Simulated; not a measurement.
**1T-SbSeI monolayer in a perpendicular field**

Wanted: the out-of-plane response of the 1T-SbSeI monolayer. A positive field points along +c.

Main program and level: unnamed code; plane-wave DFT, PBE-D3(BJ), built-in PAW (set soft_1); PAW set soft_1.

Most raw output is cut from this account.

**1. The structure**

The cell holds 3 atoms: 1 I, 1 Sb and 1 Se. Cell: a = 4.201 Å, b = 4.201 Å, c = 37.000 Å, α = 90.0°, β = 90.0°, γ = 120.0°. Vacuum lies along c.

**2. Relaxing the slab**

The starting cell is a guess, so the in-plane lattice and the atoms are relaxed first, with the slab cut off from its images along the normal.

The input, input.yaml:

```yaml
crystal:
  lattice:
    - [4.20075, 0.0, 0.0]
    - [-2.100375, 3.6379562149, 0.0]
    - [0.0, 0.0, 36.9995153511]
  atoms:
    - { symbol: I, position: [0.6666666667, 0.3333333333, 0.4594654778] }
    - { symbol: Sb, position: [0.0, 0.0, 0.5060811938] }
    - { symbol: Se, position: [0.3333333333, 0.6666666667, 0.5405345222] }
  periodic: [true, true, false]
kpoints:
  mp_grid: { grid: [12, 12, 1] }
hamiltonian:
  xc: pbe
  dispersion: d3bj
  pseudopotentials: { kind: paw, paw: { folder: soft_1 } }
scf:
  occupations: { method: fermi_dirac, width: 0.05 }
  convergence: { dr2_threshold: 1.0e-09 }
relax:
  f_tol: 0.004
  max_steps: 90
  cell: {}
output:
  write_potential: true
  write_density: true
  volumetric_format: npy
```

On the command line:

```
$ dft run input.yaml --threads 2 --pin off --max-ram 3072MiB --backend cpu --events-out ev --progress --plain --runs-dir out
```

Run time: 71 s. Hardware: 2 threads of Intel Xeon Platinum 8559C (Emerald Rapids), shared host; peak memory 1 GiB.

Step by step:

```csv
step,energy less that of the first step (eV),largest force component (eV/Å),volume (Å³)
1,0.0000,1.9474,565.43
2,-0.3713,0.4855,568.33
3,-0.3840,0.5825,565.21
4,-0.4276,0.0741,554.66
5,-0.4358,0.0779,543.75
6,-0.4372,0.0331,539.03
7,-0.4373,0.0032,538.55
8*,-0.4369,0.0032,538.55
```

Relaxation steps marked * repeat the geometry before them on a plane-wave basis chosen anew for their cell, so energy and pressure can jump there.

The run keeps the 6 symmetry operations that it works with, so distortions that break them were not tested.

```csv
cell as run,before,after,change
a (Å),4.201,4.100,-2.4 %
b (Å),4.201,4.100,-2.4 %
```

The atoms that moved most (Å, along periodic axes as changes of fractional coordinates times the final cell, across vacuum about the mean position):

```csv
atom,dx,dy,dz,length
I1,0.000,0.000,-0.333,0.333
Se3,0.000,0.000,0.276,0.276
Sb2,0.000,0.000,0.058,0.058
```

Final coordinates:

```cif
data_structure
_symmetry_space_group_name_H-M 'P 1'
_symmetry_Int_Tables_number 1
_cell_length_a 4.0997
_cell_length_b 4.0997
_cell_length_c 36.9995
_cell_angle_alpha 90.000
_cell_angle_beta 90.000
_cell_angle_gamma 120.000
_cell_volume 538.55
loop_
_atom_site_label
_atom_site_type_symbol
_atom_site_fract_x
_atom_site_fract_y
_atom_site_fract_z
_atom_site_occupancy
I1 I 0.66667 0.33333 0.45045 1
Sb2 Sb 0.00000 0.00000 0.50764 1
Se3 Se 0.33333 0.66667 0.54798 1
```

The lattice constant a goes from 4.201 to 4.100 Å.

**3. Atoms held, field 0**

A sawtooth potential applies the field, turning back in the middle of the vacuum. With the dipole correction the typed value is the field outside the slab. The induced dipole is small, so the SCF threshold is tight.

The cell differs from the one that the last finished run ended in (c 37.000 → 21.609 Å).

The input, input.yaml:

```yaml
crystal:
  lattice:
    - [4.0996866406, 0.0, 0.0]
    - [-2.0498433203, 3.5504327783, 0.0]
    - [0.0, 0.0, 21.6086128625]
  atoms:
    - { symbol: I, position: [0.6666666667, 0.3333333333, 0.4165005897] }
    - { symbol: Sb, position: [0.0, 0.0, 0.5144257347] }
    - { symbol: Se, position: [0.3333333333, 0.6666666667, 0.5834994103] }
kpoints:
  mp_grid: { grid: [12, 12, 1] }
  band_path:
    path: [[0, 0, 0], [0.5, 0, 0], [0.33333333, 0.33333333, 0], [0, 0, 0]]
    npoints: 16
hamiltonian:
  xc: pbe
  dispersion: d3bj
  pseudopotentials: { kind: paw, paw: { folder: soft_1 } }
scf:
  occupations: { method: fermi_dirac, width: 0.02585 }
  convergence: { dr2_threshold: 1.0e-10 }
efield:
  axis: 3
  dipole_correction: true
  ramp_position: 0.97
  ramp_width: 0.06
  amplitude: 0
output:
  dos: { projected: true, e_range: [-6, 5] }
  write_potential: true
  write_density: true
  volumetric_format: npy
  elf: true
```

Wall time 10 s (2 threads); peak memory 0.85 GiB.

Numbers from this step:

* gap on the k-mesh: 1.345 eV
* dipole along the normal: -0.003420 e·Å
* gap along the path: 1.320 eV
* smallest direct gap along the path: 1.670 eV
* step between the vacuum levels: 0.04251 eV
* ionisation energy, upper face: 5.565 eV
* electron affinity, upper face: 4.244 eV
* ionisation energy, lower face: 5.522 eV
* gap, the smaller of path and mesh: 1.320 eV

Running mean over a fixed 2.7 Å (it still follows the layers) of the planar mean; the ramp of the sawtooth is left out. Electron's electrostatic potential energy less the Fermi level against z:

z (Å), electron's electrostatic potential energy less the Fermi level (eV) and a bar from the least value:
```
        3       4.85 ##############################
        4       4.84 ##############################
        5       4.84 ##############################
        6       4.79 ##############################
        7       3.80 ###########################
        8       0.24 ################
        9      -2.39 ########
       10      -4.78 
       11      -4.87 
       12      -4.30 ##
       13      -0.28 ##############
       14       2.91 ########################
       15       4.67 #############################
       16       4.88 ##############################
       17       4.89 ##############################
       18       4.89 ##############################
```

The density of states has structure finer than the step of the table below, so its rows give means over 0.2 eV, whole bins alone (the curve runs from -6 to 2.63 eV). Peaks (eV: height): -5.01: 5.48, -3.63: 4.95, -2.44: 8.64, -2.39: 12.6, -1.23: 6.53, 2.19: 12.0, 2.49: 11.4.

Table of density of states by energy, zero at the Fermi level of the run, which the smearing sets inside the gap; means over each step:

```csv
energy (eV),density of states (states/eV a cell)
-5.4,0
-5.2,1.33
-5.0,2.90
-4.8,1.57
-4.6,2.02
-4.4,2.25
-4.2,2.05
-4.0,2.57
-3.8,3.15
-3.6,3.57
-3.4,2.27
-3.2,1.82
-3.0,1.45
-2.8,1.71
-2.6,3.92
-2.4,7.00
-2.2,2.69
-2.0,3.27
-1.8,2.53
-1.6,2.63
-1.4,1.73
-1.2,3.28
-1.0,1.96
-0.8,2.19
-0.6,0.0670
-0.4,0
-0.2,0
0.0,0
0.2,0
0.4,0
0.6,0.0153
0.8,0.341
1.0,0.977
1.2,1.42
1.4,3.31
1.6,2.47
1.8,2.59
2.0,3.11
2.2,6.93
2.4,4.49
```

Projected DOS per atom over height of the atomic layer and energy from the Fermi level. Layers: I Sb Se from below.

Ten even steps from '_' (0.00 states/eV) to '@' (2.65 states/eV), each cell a mean:
```
::@@++
..%%==
..++::
..==..
__..__
______
______
______
..__::
--..--
==..::
##__::
@@__**
**..==
::..::
------
==----
::::::
::::::
::--::
______
______
```
Columns: height of the atomic layer (Å) from 9 to 12.6 (not evenly spaced); rows upwards: energy from the Fermi level (eV) from -5.96 to 2.59.

Electronic bands along the path, in eV, zero at the Fermi level of the run, which the smearing sets inside the gap:

```csv
point,band 21,band 22,band 23,band 24,band 25,band 26,band 27,band 28
Γ,-2.31,-1.46,-1.46,-1.27,0.64,1.40,1.40,4.28
halfway,-3.10,-2.40,-1.62,-1.03,1.16,2.08,2.37,4.55
M,-3.62,-2.49,-1.87,-1.75,1.27,2.39,2.46,4.00
halfway,-3.79,-2.41,-2.38,-1.30,1.94,2.19,2.55,4.75
K,-4.35,-2.45,-2.43,-1.28,2.18,2.23,2.88,6.37
halfway,-2.97,-2.47,-2.00,-0.81,1.49,2.08,2.34,4.87
Γ,-2.31,-1.46,-1.46,-1.27,0.64,1.40,1.40,4.28
```

ELF in the ca plane at fractional y = 0.000, with atoms of Sb within 0.2 Å of it. It is the smooth field of the valence electrons, not physical close to the nuclei.

Values, 6 rows by 16 columns, each cell a mean:
```
0.00 0.00 0.00 0.00 0.00 0.02 0.07 0.17 0.36 0.22 0.26 0.05 0.01 0.00 0.00 0.00
0.00 0.00 0.00 0.00 0.01 0.17 0.50 0.44 0.35 0.38 0.42 0.31 0.07 0.00 0.00 0.00
0.00 0.00 0.00 0.00 0.04 0.38 0.74 0.70 0.23 0.27 0.64 0.61 0.20 0.01 0.00 0.00
0.00 0.00 0.00 0.00 0.03 0.34 0.72 0.67 0.24 0.30 0.60 0.56 0.17 0.01 0.00 0.00
0.00 0.00 0.00 0.00 0.01 0.10 0.35 0.32 0.39 0.37 0.34 0.20 0.04 0.00 0.00 0.00
0.00 0.00 0.00 0.00 0.00 0.01 0.03 0.16 0.32 0.17 0.26 0.04 0.00 0.00 0.00 0.00
```
Columns run along c (16.0 Å, from fractional 0.10 to 0.84 of the cell), rows up along a (4.1 Å). Atoms in or near the plane, at fractional coordinates: Sb at (0.51, 0.00).

Valence density in the ca plane at fractional y = 0.000, with atoms of Sb within 0.2 Å of it. It is the smooth field of the valence electrons, not physical close to the nuclei.

Values in units of 1e0 e/Å³, 6 rows by 16 columns, each cell a mean:
```
0.0 0.0 0.0 0.0 0.0 0.1 1.0 5.6 0.5 0.0 0.0 0.0 0.0 0.0 0.0 0.0
0.0 0.0 0.0 0.0 0.1 0.2 0.2 0.4 0.2 0.1 0.0 0.0 0.0 0.0 0.0 0.0
0.0 0.0 0.0 0.0 0.2 0.3 0.1 0.1 0.2 0.2 0.0 0.0 0.0 0.0 0.0 0.0
0.0 0.0 0.0 0.0 0.1 0.3 0.1 0.1 0.2 0.1 0.0 0.0 0.0 0.0 0.0 0.0
0.0 0.0 0.0 0.0 0.1 0.1 0.3 0.9 0.2 0.1 0.0 0.0 0.0 0.0 0.0 0.0
0.0 0.0 0.0 0.0 0.0 0.1 1.4 8.3 0.7 0.0 0.0 0.0 0.0 0.0 0.0 0.0
```
Columns run along c (16.0 Å, from fractional 0.18 to 0.92 of the cell), rows up along a (4.1 Å). Atoms in or near the plane, at fractional coordinates: Sb at (0.51, 0.00).

Electrostatic potential energy in the ca plane at fractional y = 0.000, with atoms of Sb within 0.2 Å of it. With pseudopotentials it is smooth inside the atoms' cores, unlike the true potential.

Ten even steps from '0' (-34 eV) to '9' (4 eV), each cell a mean:
```
99999999999999998500001689999999999999999999
99999999999999998730004789999999999999999999
99999999999999999875457899999999999999999999
99999999999998889988888889999999999999999999
99999999999998788999998888999999999999999999
99999999999988788999998888999999999999999999
99999999999998888998888888999999999999999999
99999999999999999887678899999999999999999999
99999999999999999852126899999999999999999999
99999999999999998610002689999999999999999999
99999999999999998500000589999999999999999999
```
Columns run along c (16.0 Å, from fractional 0.18 to 0.92 of the cell; values clipped at the 3rd and 97th percentile), rows up along a (4.1 Å). Atoms in or near the plane, at fractional coordinates: Sb at (0.51, 0.00).

The gap is 1.32 eV, with the valence edge 5.56 eV and the conduction edge 4.24 eV under the upper vacuum level. Spin-orbit coupling, left out in this run, matters for the bands of elements this heavy.

**4. Atoms held, field 0.1 V/Å**

input.yaml: that of step 3 with these lines changed.

```diff
@@ -24,7 +24,6 @@
   dipole_correction: true
-  ramp_position: 0.97
-  ramp_width: 0.06
-  amplitude: 0
+  ramp_position: 0.9306
+  ramp_width: 0.1388
+  amplitude: 0.1
 output:
-  dos: { projected: true, e_range: [-6, 5] }
   write_potential: true
@@ -32,2 +31 @@
   volumetric_format: npy
-  elf: true
```

Elapsed: 9.9 s, on 2 threads; peak memory 0.73 GiB; 19 s of CPU time.

The dipole is 0.0430 e·Å, 0.0465 e·Å from its value without field, and the gap 1.313 eV.

**5. Atoms held, field -0.1 V/Å**

input.yaml: that of step 4 with these lines changed.

```diff
@@ -26,3 +26,3 @@
   ramp_width: 0.1388
-  amplitude: 0.1
+  amplitude: -0.1
 output:
```

Elapsed: 9.9 s, on 2 threads; peak memory 0.72 GiB.

The dipole is -0.0499 e·Å, -0.0465 e·Å from its value without field, and the gap 1.327 eV.

**6. Response, atoms held**

This step: plane-wave DFT, PBE-D3(BJ), built-in PAW (set soft_1); response to a field along the normal, atoms held; PAW set soft_1.

The dipoles give the slope, and the difference of two potentials shows where the field is screened.

Numbers from this step:

```
equivalent conductor thickness p/(ε₀AE) : 5.776 Å
distance between the outer atoms        : 3.609 Å
```

The dipole of the cell by applied field:

```csv
applied field (V/Å),dipole of the cell (e·Å)
-0.1000,-0.0499
0.0000,-0.00342
0.1000,0.0430
```

Local field over the applied field, running mean. From the potentials at -0.1 and 0.1 V/Å; running mean over 2.5 Å. The local field over applied field by z:

z (Å), local field over applied field and a bar:
```
      4.5      0.999 ##############################
      5.0      0.995 ##############################
      5.5      0.986 ##############################
      6.0      0.961 #############################
      6.5      0.899 ###########################
      7.0      0.780 #######################
      7.5      0.617 ##################
      8.0      0.438 #############
      8.5      0.268 #######
      9.0      0.136 ###
      9.5      0.066 #
     10.0      0.042 #
     10.5      0.029 
     11.0      0.024 
     11.5      0.034 
     12.0      0.063 #
     12.5      0.138 ###
     13.0      0.278 ########
     13.5      0.451 #############
     14.0      0.626 ###################
     14.5      0.784 #######################
     15.0      0.898 ###########################
     15.5      0.959 #############################
     16.0      0.985 ##############################
     16.5      0.995 ##############################
     17.0      0.998 ##############################
     17.5      0.999 ##############################
```

Electrons, planar mean, per unit field. The induced electron density by z:

```csv
z (Å),induced electron density (e/Å³ per V/Å)
4.5,5.7e-6
5.0,1.9e-5
5.5,6.0e-5
6.0,1.8e-4
6.5,5.1e-4
7.0,0.00132
7.5,0.00276
8.0,0.00346
8.5,0.00167
9.0,6.9e-4
9.5,1.8e-4
10.0,-3.0e-4
10.5,-2.1e-4
11.0,4.2e-4
11.5,5.6e-4
12.0,-6.9e-4
12.5,-9.2e-4
13.0,-0.00171
13.5,-0.00325
14.0,-0.00263
14.5,-0.00129
15.0,-5.2e-4
15.5,-2.0e-4
16.0,-6.8e-5
16.5,-2.3e-5
17.0,-7.3e-6
17.5,-2.3e-6
```

The smaller of the gaps on the path and on the k-mesh, counted as 0 under 0.03 eV. The gap by applied field:

```csv
applied field (V/Å),gap (eV)
-0.1000,1.33
0.0000,1.32
0.1000,1.31
```

By hand: between -0.1 and 0.1 V/Å the dipole changes by 0.09293 e·Å, a slope of 0.4647 e·Å²/V. A perfect conductor of thickness t has p = ε₀AEt, so t = 180.95 × 0.4647 / 14.556 = 5.78 Å (e/ε₀ = 180.95 V·Å, A in Å²).

The induced dipole is that of a conductor 5.78 Å thick.

**7. Results**

| Item | Value |
| --- | --- |
| gap without field | 1.32 eV |
| ionisation energy, upper face | 5.56 eV |
| electron affinity, upper face | 4.24 eV |
| step between the vacuum levels | 0.0425 eV |
| equivalent conductor thickness, atoms held | 5.78 Å |

In words: The induced dipole equals that of a perfect conductor 5.78 Å thick, while the outer atoms lie 3.61 Å apart; an out-of-plane ε follows only once a thickness t is chosen, by 1 − 1/ε = 5.78 Å / t. The two faces differ: the vacuum level above lies 0.04 eV higher than the one below. The gap stays within 0.01 eV of 1.32 eV over the fields run, up to 0.1 V/Å in size. Semilocal functionals give gaps that are too small, and excitons are not included. Spin-orbit coupling is left out, which matters for the bands of elements this heavy.

[Logs are printed without paths, hosts, clocks, repeated set-up lines and the standing remarks that a program may print on its own settings, such as how far it seeks lower states.]

[Hosts, paths, dates, database ids (printed as entryN), source tags and the programs' standing remarks are cut or masked in the printed files.]

[Maps of the electrostatic potential energy from the program leave out the sawtooth potential of an applied field or a dipole correction, so their vacuum need not be flat; planar profiles and work functions include it.]

[The density of states shown here was stored with 400 of the rows of the run's finer table, so its peaks can read low, often by over a quarter, or be missed, and its means over a window can be off by a tenth or more.]
